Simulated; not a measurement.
# Stack of MoSi2N4 under honeycomb AsN, unshifted in a perpendicular field, part 3 of 4

What dipole does a perpendicular field induce in the stack of MoSi2N4 under honeycomb AsN, unshifted, and does the gap follow? A positive field points along +c.

Plane-wave DFT, PBE-D4, built-in PAW (the session's first sound run).

So far, gap along the path (eV): step 3 (single point, field 0) 0.0938; step 4 (field 0.1 V/Å) 0.168; step 5 (field -0.1 V/Å) 0.0524; step 6 (field 0.2 V/Å) 0.307.

## 7. Single point, field -0.2 V/Å

The input, input.yaml:

```yaml
crystal:
  lattice:
    - [2.8957200799, 0.0, 0.0]
    - [-1.4478600399, 2.5077671514, 0.0]
    - [0.0, 0.0, 28.8823950477]
  atoms:
    - { symbol: "N", position: [0.0, 0.0, 0.311608507] }
    - { symbol: Si, position: [0.3333333333, 0.6666666667, 0.3296192305] }
    - { symbol: "N", position: [0.3333333333, 0.6666666667, 0.3902290896] }
    - { symbol: Mo, position: [0.0, 0.0, 0.4333897372] }
    - { symbol: "N", position: [0.3333333333, 0.6666666667, 0.4765326237] }
    - { symbol: Si, position: [0.3333333333, 0.6666666667, 0.5371955825] }
    - { symbol: "N", position: [0.0, 0.0, 0.5549821554] }
    - { symbol: "N", position: [0.6666666667, 0.3333333333, 0.6549536773] }
    - { symbol: As, position: [0.3333333333, 0.6666666667, 0.688391493] }
kpoints:
  mp_grid: { grid: [18, 18, 1] }
  band_path:
    path: [[0, 0, 0], [0.5, 0, 0], [0.33333333, 0.33333333, 0], [0, 0, 0]]
    npoints: 16
hamiltonian:
  xc: pbe
  dispersion: d4
scf:
  occupations: { method: fermi_dirac, width: 0.02585 }
  convergence: { dr2_threshold: 1.0e-10 }
efield:
  axis: 3
  dipole_correction: true
  ramp_position: 0.97
  ramp_width: 0.06
  amplitude: -0.2
output:
  write_potential: true
  write_density: true
  volumetric_format: npy
```

On the command line:

```
> dft run input.yaml --threads 4 --pin off --max-ram 6144MiB --backend cpu --events-out ev --progress --plain --runs-dir out
```

Numbers of over 12 decimals in the logs are rounded to 6 here.

Output:

```text
[...]
Crystal: 9 atoms, lattice volume = 209.738 Å³
Basis set: ecut = 420 eV, 4081 PW (Γ)
Bands: 40, of which v1, the nominal top of the filled ones, is band 31 counted from 1 (30 counted from 0)
Symmetry: 6 space group operations
[...]
k-points: 37 of 324 (time reversal used)
[...]
k-point 0: bands = [... 27 lower, 0.7036, 0.7036, 1.1523, 3.1021, 4.2062, 6.0191, 6.0369, 6.0369, ... 5 higher]
  k-point 1: bands = [... 27 lower, 0.6384, 0.7284, 1.1964, 3.0682, 4.4454, 5.9468, 6.0238, 6.1064, ... 5 higher]
  k-point 2: bands = [... 27 lower, 0.4608, 0.7883, 1.2309, 2.9141, 4.9389, 5.8303, 5.9891, 6.1756, ... 5 higher]
  k-point 36: bands = [... 27 lower, -0.2224, 1.0427, 1.7583, 2.6839, 3.7069, 5.0094, 6.3080, 6.5172, ... 5 higher]
[key lines of the parts left out:]
SCF converged after 18 iterations
Free energy (F): -13011.378164 eV
Fermi energy:    3.106332 eV
Dipole field:    D = -0.029216 V/Å  (p = -0.033863 e·Å, saw-weighted, corrected)
```

The job ended after 19 s (4 threads of Arm Neoverse V2, shared host; peak memory 0.76 GiB).

The dipole is -0.0339 e·Å, -0.100 e·Å from its value without field.

## 8. Single point, field 0.35 V/Å

input.yaml: that of step 7 with these lines changed.

```diff
@@ -31,4 +31,6 @@
   ramp_width: 0.06
-  amplitude: -0.2
+  amplitude: 0.35
 output:
+  dos: { projected: true, e_range: [-6, 5] }
+  bader: true
   write_potential: true
@@ -36 +38,2 @@
   volumetric_format: npy
+  elf: true
```

Output:

```text
[...]
Crystal: 9 atoms, lattice volume = 209.738 Å³
Basis set: ecut = 420 eV, 4081 PW (Γ)
Bands: 40, of which v1, the nominal top of the filled ones, is band 31 counted from 1 (30 counted from 0)
Symmetry: 6 space group operations
[...]
k-points: 37 of 324 (time reversal used)
[...]
--- Bader charges: 9 sites ---
  site symbol  charge [e]  shift [e]
     0      N     -2.3155     0.0090
     1     Si      3.0899     0.0121
     2      N     -1.6400     0.0024
     3     Mo      1.7068     0.0014
     4      N     -1.6298     0.0024
     5     Si      3.0925     0.0121
     6      N     -2.3012     0.0090
     7      N     -1.1908     0.0112
     8     As      1.1881     0.0112
  estimated error of the sums over rays = 5.8e-4 e
[key lines of the parts left out:]
SCF converged after 17 iterations
Free energy (F): -13011.433223 eV
Fermi energy:    3.319481 eV
Dipole field:    D = 0.195195 V/Å  (p = 0.226248 e·Å, saw-weighted, corrected)
```

It took 35 s on 4 threads; peak memory 0.77 GiB.

The dipole is 0.226 e·Å, 0.160 e·Å from its value without field, and the gap 0.559 eV.

## 9. Response, atoms held

This step: plane-wave DFT, PBE-D4, built-in PAW; response to a field along the normal, atoms held.

The dipoles give the slope, and the difference of two potentials shows where the field is screened.

This step gave:

- equivalent conductor thickness p/(ε₀AE): 12.21 Å
- distance between the outer atoms: 10.88 Å

Table of dipole of the cell by applied field:

```
applied field (V/Å)  dipole of the cell (e·Å)
             -0.200                   -0.0339
             -0.100                    0.0165
              0.000                    0.0662
              0.100                     0.115
              0.200                     0.160
              0.350                     0.226
```

Local field over the applied field, running mean. From the potentials at -0.1 and 0.1 V/Å; running mean over 2.5 Å. Local field over applied field against z:

```
z (Å)  local field over applied field
    5                           0.998
    6                           0.983
    7                           0.866
    8                           0.560
    9                           0.284
   10                           0.178
   11                           0.139
   12                          0.0606
   13                          0.0373
   14                          0.0527
   15                          0.0581
   16                          0.0789
   17                           0.123
   18                           0.115
   19                          0.0657
   20                           0.115
   21                           0.405
   22                           0.742
   23                           0.945
   24                           0.992
```

The induced electron density oscillates, so the rows of the table below give means over windows of 0.5 Å about each position, cut where the curve ends. Its maxima inside the range that stand out by 2 % of the span (Å: e/Å³ per V/Å): 8.23: 0.00385, 9.10: 0.00126, 10.54: 0.00150, 11.41: 0.00128, 12.56: 8.1e-4, 13.29: 4.5e-4, 14.15: -1.7e-4, 15.31: 7.0e-4, 16.17: -1.5e-4, 18.34: 0.00105, 20.36: -3.6e-4. Its minima: 8.81: 4.7e-4, 9.68: -0.00212, 10.98: 2.2e-4, 12.13: -6.0e-4, 12.85: -4.9e-4, 13.72: -5.2e-4, 14.44: -4.2e-4, 15.89: -3.5e-4, 16.75: -9.5e-4, 19.93: -8.6e-4, 21.08: -0.00352.

Electrons, planar mean, per unit field. Table of induced electron density by z; means over each step:

```
z (Å)  induced electron density (e/Å³ per V/Å)
  4.5                                   1.7e-6
  5.0                                   6.3e-6
  5.5                                   2.2e-5
  6.0                                   7.8e-5
  6.5                                   2.5e-4
  7.0                                   7.3e-4
  7.5                                  0.00187
  8.0                                  0.00343
  8.5                                  0.00252
  9.0                                   8.8e-4
  9.5                                  -9.0e-4
 10.0                                  -8.1e-4
 10.5                                  0.00125
 11.0                                   5.9e-4
 11.5                                   8.4e-4
 12.0                                  -3.4e-4
 12.5                                   4.1e-4
 13.0                                  -1.6e-4
 13.5                                   7.7e-5
 14.0                                  -3.0e-4
 14.5                                  -3.5e-4
 15.0                                   2.4e-4
 15.5                                   4.0e-4
 16.0                                  -2.5e-4
 16.5                                  -6.1e-4
 17.0                                  -7.9e-4
 17.5                                  -9.0e-5
 18.0                                   7.2e-4
 18.5                                  0.00100
 19.0                                   4.8e-4
 19.5                                  -6.0e-4
 20.0                                  -6.9e-4
 20.5                                 -0.00109
 21.0                                 -0.00319
 21.5                                 -0.00287
 22.0                                 -0.00158
 22.5                                  -7.0e-4
 23.0                                  -2.9e-4
 23.5                                  -1.1e-4
 24.0                                  -4.1e-5
 24.5                                  -1.5e-5
```

The smaller of the gaps on the path and on the k-mesh, counted as 0 under 0.03 eV. The gap by applied field:

```
applied field (V/Å)  gap (eV)
             -0.200         0
             -0.100    0.0524
              0.000    0.0938
              0.100     0.168
              0.200     0.307
              0.350     0.559
```

By hand: between -0.1 and 0.1 V/Å the dipole changes by 0.09803 e·Å, a slope of 0.4902 e·Å²/V. A perfect conductor of thickness t has p = ε₀AEt, so t = 180.95 × 0.4902 / 7.262 = 12.21 Å (e/ε₀ = 180.95 V·Å, A in Å²).

The induced dipole is that of a conductor 12.21 Å thick.

## 10. Field on, atoms free, field 0.1 V/Å

This step: plane-wave DFT, PBE-D4, built-in PAW.

Now the atoms may follow the field. A weak field makes forces of meV/Å to tens of meV/Å, so the force tolerance is set well below the usual one.

input.yaml: that of step 8 with these lines changed.

```diff
@@ -16,6 +16,3 @@
 kpoints:
-  mp_grid: { grid: [18, 18, 1] }
-  band_path:
-    path: [[0, 0, 0], [0.5, 0, 0], [0.33333333, 0.33333333, 0], [0, 0, 0]]
-    npoints: 16
+  mp_grid: { grid: [12, 12, 1] }
 hamiltonian:
@@ -31,6 +28,7 @@
   ramp_width: 0.06
-  amplitude: 0.35
+  amplitude: 0.1
+relax:
+  f_tol: 0.001
+  max_steps: 60
 output:
-  dos: { projected: true, e_range: [-6, 5] }
-  bader: true
   write_potential: true
@@ -38,2 +36 @@
   volumetric_format: npy
-  elf: true
```

Output:

```text
[...]
Crystal: 9 atoms, lattice volume = 209.738 Å³
Basis set: ecut = 420 eV, 4081 PW (Γ), exchange–correlation on 40×40×400 points (8 copies of the dense FFT grid, shifted against one another)
Bands: 40, of which v1, the nominal top of the filled ones, is band 31 counted from 1 (30 counted from 0)
Symmetry: 6 space group operations
[...]
k-points: 19 of 144 (time reversal used)
[...]
SCF iter   1: F=—  HF=-13022.654960 eV  |F-HF|=—  |Δ(HF+E_count)|=         —  Δρ=1.31e-1  dr2=4.47e1  ethr=3.10e-3  p=0.054 e·Å  D=4.66e-2 V/Å  ΔV_dip=-1.34 eV  dr2_dipole=3.09e-1  V_vac-E_F(+/−)=6.74/5.47 eV  ⟨swp⟩=8.9  Hψ=3940  notcnv=0
[...]
SCF iter  17: F=-13011.390594 eV  HF=-13011.390594 eV  |F-HF|=2.36e-11  |Δ(HF+E_count)|=  1.64e-11  Δρ=4.37e-8  dr2=5.81e-12  ethr=1.00e-12  p=0.114 e·Å  D=9.86e-2 V/Å  ΔV_dip=-2.85 eV  dr2_dipole=1.20e-12  V_vac-E_F(+/−)=4.43/4.66 eV  ⟨swp⟩=6.2  Hψ=3890  notcnv=0
SCF 1 converged in 17 iterations: F = -13011.390594 eV  dr2 = 5.81e-12
[...]
relax step   1: F+E_penalty+E_count = -13011.39059436 eV  Δ(F+E_penalty+E_count) = +0.000e0 eV  max|allowed force component| = 6.298e-2 eV/Å  Δτ_max = 0.0000 Å  (17 SCF iters, accepted)
[...]
SCF iter   9: F=-13011.390644 eV  HF=-13011.390644 eV  |F-HF|=1.33e-10  |Δ(HF+E_count)|=  7.09e-10  Δρ=2.19e-7  dr2=6.83e-11  ethr=1.00e-12  p=0.115 e·Å  D=9.92e-2 V/Å  ΔV_dip=-2.87 eV  dr2_dipole=1.70e-12  V_vac-E_F(+/−)=4.43/4.68 eV  ⟨swp⟩=8.1  Hψ=4352  notcnv=0
SCF 2 converged in 9 iterations: F = -13011.390644 eV  dr2 = 6.83e-11
relax step   2: F+E_penalty+E_count = -13011.39064363 eV  Δ(F+E_penalty+E_count) = -4.926e-5 eV  max|allowed force component| = 3.414e-2 eV/Å  Δτ_max = 0.0031 Å  (9 SCF iters, accepted)
SCF iter   1: F=—  HF=-13011.390826 eV  |F-HF|=—  |Δ(HF+E_count)|=         —  Δρ=3.87e-4  dr2=1.65e-4  ethr=3.58e-6  p=0.115 e·Å  D=9.92e-2 V/Å  ΔV_dip=-2.87 eV  dr2_dipole=8.95e-7  V_vac-E_F(+/−)=4.43/4.68 eV  ⟨swp⟩=2.7  Hψ=1627  notcnv=0  defer=64
[...]
SCF iter  10: F=-13011.390656 eV  HF=-13011.390656 eV  |F-HF|=1.82e-12  |Δ(HF+E_count)|=  1.24e-10  Δρ=1.44e-7  dr2=5.18e-11  ethr=1.00e-12  p=0.116 e·Å  D=9.97e-2 V/Å  ΔV_dip=-2.88 eV  dr2_dipole=1.29e-11  V_vac-E_F(+/−)=4.43/4.69 eV  ⟨swp⟩=7.9  Hψ=4150  notcnv=0
SCF 3 converged in 10 iterations: F = -13011.390656 eV  dr2 = 5.18e-11
relax step   3: F+E_penalty+E_count = -13011.39065646 eV  Δ(F+E_penalty+E_count) = -1.283e-5 eV  max|allowed force component| = 6.458e-3 eV/Å  Δτ_max = 0.0047 Å  (10 SCF iters, accepted)
[...]
relax step   4: F+E_penalty+E_count = -13011.39065990 eV  Δ(F+E_penalty+E_count) = -3.444e-6 eV  max|allowed force component| = 3.395e-3 eV/Å  Δτ_max = 0.0044 Å  (11 SCF iters, accepted)
[...]
relax step   5: F+E_penalty+E_count = -13011.39066060 eV  Δ(F+E_penalty+E_count) = -6.972e-7 eV  max|allowed force component| = 1.252e-3 eV/Å  Δτ_max = 0.0011 Å  (10 SCF iters, accepted)
SCF iter   1: F=—  HF=-13011.390736 eV  |F-HF|=—  |Δ(HF+E_count)|=         —  Δρ=4.35e-6  dr2=5.55e-8  ethr=2.26e-10  p=0.116 e·Å  D=9.97e-2 V/Å  ΔV_dip=-2.88 eV  dr2_dipole=6.23e-9  V_vac-E_F(+/−)=4.43/4.69 eV  ⟨swp⟩=3.3  Hψ=2082  notcnv=0  defer=64
[...]
SCF iter   7: F=-13011.390661 eV  HF=-13011.390661 eV  |F-HF|=2.18e-11  |Δ(HF+E_count)|=  1.82e-12  Δρ=7.95e-8  dr2=3.18e-11  ethr=1.00e-12  p=0.116 e·Å  D=9.97e-2 V/Å  ΔV_dip=-2.88 eV  dr2_dipole=3.78e-12  V_vac-E_F(+/−)=4.43/4.69 eV  ⟨swp⟩=6.4  Hψ=4381  notcnv=0
SCF 6 converged in 7 iterations: F = -13011.390661 eV  dr2 = 3.18e-11
relax step   6: F+E_penalty+E_count = -13011.39066063 eV  Δ(F+E_penalty+E_count) = -2.696e-8 eV  max|allowed force component| = 7.802e-5 eV/Å  Δτ_max = 0.0001 Å  (7 SCF iters, accepted)
[...]
the band table was solved once a step of the walk had ended and its energy, with any forces and stress, was formed, with the checks that follow a solve (4403 applications of the Hamiltonian). They found nothing against the state; the energy, forces and stress were not computed again (output.eigenvalues in the input reference)
[...]
SCF converged after 7 iterations
Free energy (F): -13011.390661 eV
[...]
Internal energy: -13011.390444 eV  (E = F + TS)
E sigma→0 (E₀):  -13011.390552 eV
Entropy (-TS):   -0.000217 eV (-0.024 meV/atom)
Fermi energy:    3.194113 eV
Dipole field:    D = 0.099664 V/Å  (p = 0.115519 e·Å, saw-weighted, corrected)
Work function:   not extracted (applied field tilts the vacuum); planar V_es + V_field profile in the machine report
[...]
--- Forces (eV/Å), atoms counted from 1 ---
  atom   1  N      0.00000000     0.00000000     0.00000658
  atom   2  Si    -0.00000000    -0.00000000    -0.00005095
  atom   3  N      0.00000000     0.00000000     0.00007552
  atom   4  Mo     0.00000000     0.00000000    -0.00001514
  atom   5  N      0.00000000     0.00000000    -0.00000198
  atom   6  Si    -0.00000000    -0.00000000    -0.00001733
  atom   7  N      0.00000000     0.00000000     0.00000487
  atom   8  N     -0.00000000    -0.00000000     0.00007891
  atom   9  As    -0.00000000     0.00000000    -0.00007248
  max |Σ_I F_I| component: 8.01e-6 eV/Å
--- Band table (eV; the first three rows and the last of 19) ---
  k-point 0: bands = [... 27 lower, 0.7258, 0.7258, 1.2332, 3.1196, 4.4353, 6.0533, 6.0533, 6.3143, ... 5 higher]
  k-point 1: bands = [... 27 lower, 0.5832, 0.8389, 1.2910, 3.0287, 4.9309, 5.8897, 6.0252, 6.2140, ... 5 higher]
  k-point 2: bands = [... 27 lower, 0.2341, 0.8942, 1.2934, 2.6394, 5.4699, 5.8020, 5.9661, 6.2405, ... 5 higher]
  k-point 18: bands = [... 27 lower, -0.0411, 1.0388, 1.7541, 2.7070, 3.8836, 5.0371, 6.4101, 6.6084, ... 5 higher]
--- Relaxed structure (6 steps of the walk, 6 accepted, 0 SCFs on fresh bases) ---
  F+E_penalty+E_count = -13011.39066063 eV   max|allowed force component| = 7.802e-5 eV/Å
  atoms:
    - { symbol: N, position: [-8.147838464874159e-18, -3.289549702545107e-17, 0.311540] }
    - { symbol: Si, position: [0.333333, 0.666667, 0.329629] }
    - { symbol: N, position: [0.333333, 0.666667, 0.390196] }
    - { symbol: Mo, position: [-8.210195339233503e-18, -3.289549702545183e-17, 0.433377] }
    - { symbol: N, position: [0.333333, 0.666667, 0.476533] }
    - { symbol: Si, position: [0.333333, 0.666667, 0.537188] }
    - { symbol: N, position: [-8.226559854028412e-18, -3.289549702545199e-17, 0.554985] }
    - { symbol: N, position: [0.666667, 0.333333, 0.655001] }
    - { symbol: As, position: [0.333333, 0.666667, 0.688453] }
```

It took 25 s on 4 threads; peak memory 0.63 GiB; 98 s of CPU time.

Hardly anything moved in the relaxation; the energy changed by under 0.2 meV an atom.

Numbers from this step:

| Quantity | Value |
| --- | --- |
| energy at zero smearing | -13011.3906 eV |
| dipole along the normal | 0.1155 e·Å |

The relaxation took 6 steps and lowered the energy by 6.6e-5 eV; the largest force on the free atoms ends at 7.8e-5 eV/Å.

The dipole is 0.116 e·Å, 0.0493 e·Å from its value without field, and the gap on the mesh 0.176 eV.

## 11. Field on, atoms free, field -0.1 V/Å

The opposite sign, again from the field-free geometry; the difference of the two cancels what relaxes without a field.

input.yaml: that of step 10 with these lines changed.

```diff
@@ -28,3 +28,3 @@
   ramp_width: 0.06
-  amplitude: 0.1
+  amplitude: -0.1
 relax:
```

Output:

```text
[...]
Crystal: 9 atoms, lattice volume = 209.738 Å³
Basis set: ecut = 420 eV, 4081 PW (Γ), exchange–correlation on 40×40×400 points (8 copies of the dense FFT grid, shifted against one another)
Bands: 40, of which v1, the nominal top of the filled ones, is band 31 counted from 1 (30 counted from 0)
Symmetry: 6 space group operations
[...]
- { symbol: N, position: [0.333333, 0.666667, 0.390244] }
    - { symbol: Mo, position: [-8.230712949764709e-18, -3.2895497025452026e-17, 0.433396] }
    - { symbol: N, position: [0.333333, 0.666667, 0.476544] }
    - { symbol: Si, position: [0.333333, 0.666667, 0.537168] }
    - { symbol: N, position: [-8.269237151922202e-18, -3.289549702545245e-17, 0.555023] }
    - { symbol: N, position: [0.666667, 0.333333, 0.654932] }
    - { symbol: As, position: [0.333333, 0.666667, 0.688338] }
[key lines of the parts left out:]
SCF converged after 8 iterations
Free energy (F): -13011.377562 eV
Fermi energy:    3.141297 eV
Dipole field:    D = 0.012674 V/Å  (p = 0.014690 e·Å, saw-weighted, corrected)
```

Run time: 21 s. Hardware: 4 threads; peak memory 0.63 GiB; 79 s of CPU time.

No atom moved by 0.005 Å in the relaxation.

This step gave:

```yaml
energy_at_zero_smearing: -13011.3771 eV
dipole_along_the_normal: 0.01469 e·Å
```

The relaxation took 5 steps and lowered the energy by 1.1e-4 eV; the largest force on the free atoms ends at 9.4e-4 eV/Å.

The dipole is 0.0147 e·Å, -0.0515 e·Å from its value without field, and the gap on the mesh 0.065 eV.

[end of part 3 of 4]

[Logs are printed without paths, hosts, clocks, repeated set-up lines and the standing remarks that a program may print on its own settings, such as how far it seeks lower states.]

[Hosts, paths, dates, database ids (printed as entryN), source tags and the programs' standing remarks are cut or masked in the printed files.]

[Maps of the electrostatic potential energy from the program leave out the sawtooth potential of an applied field or a dipole correction, so their vacuum need not be flat; planar profiles and work functions include it.]
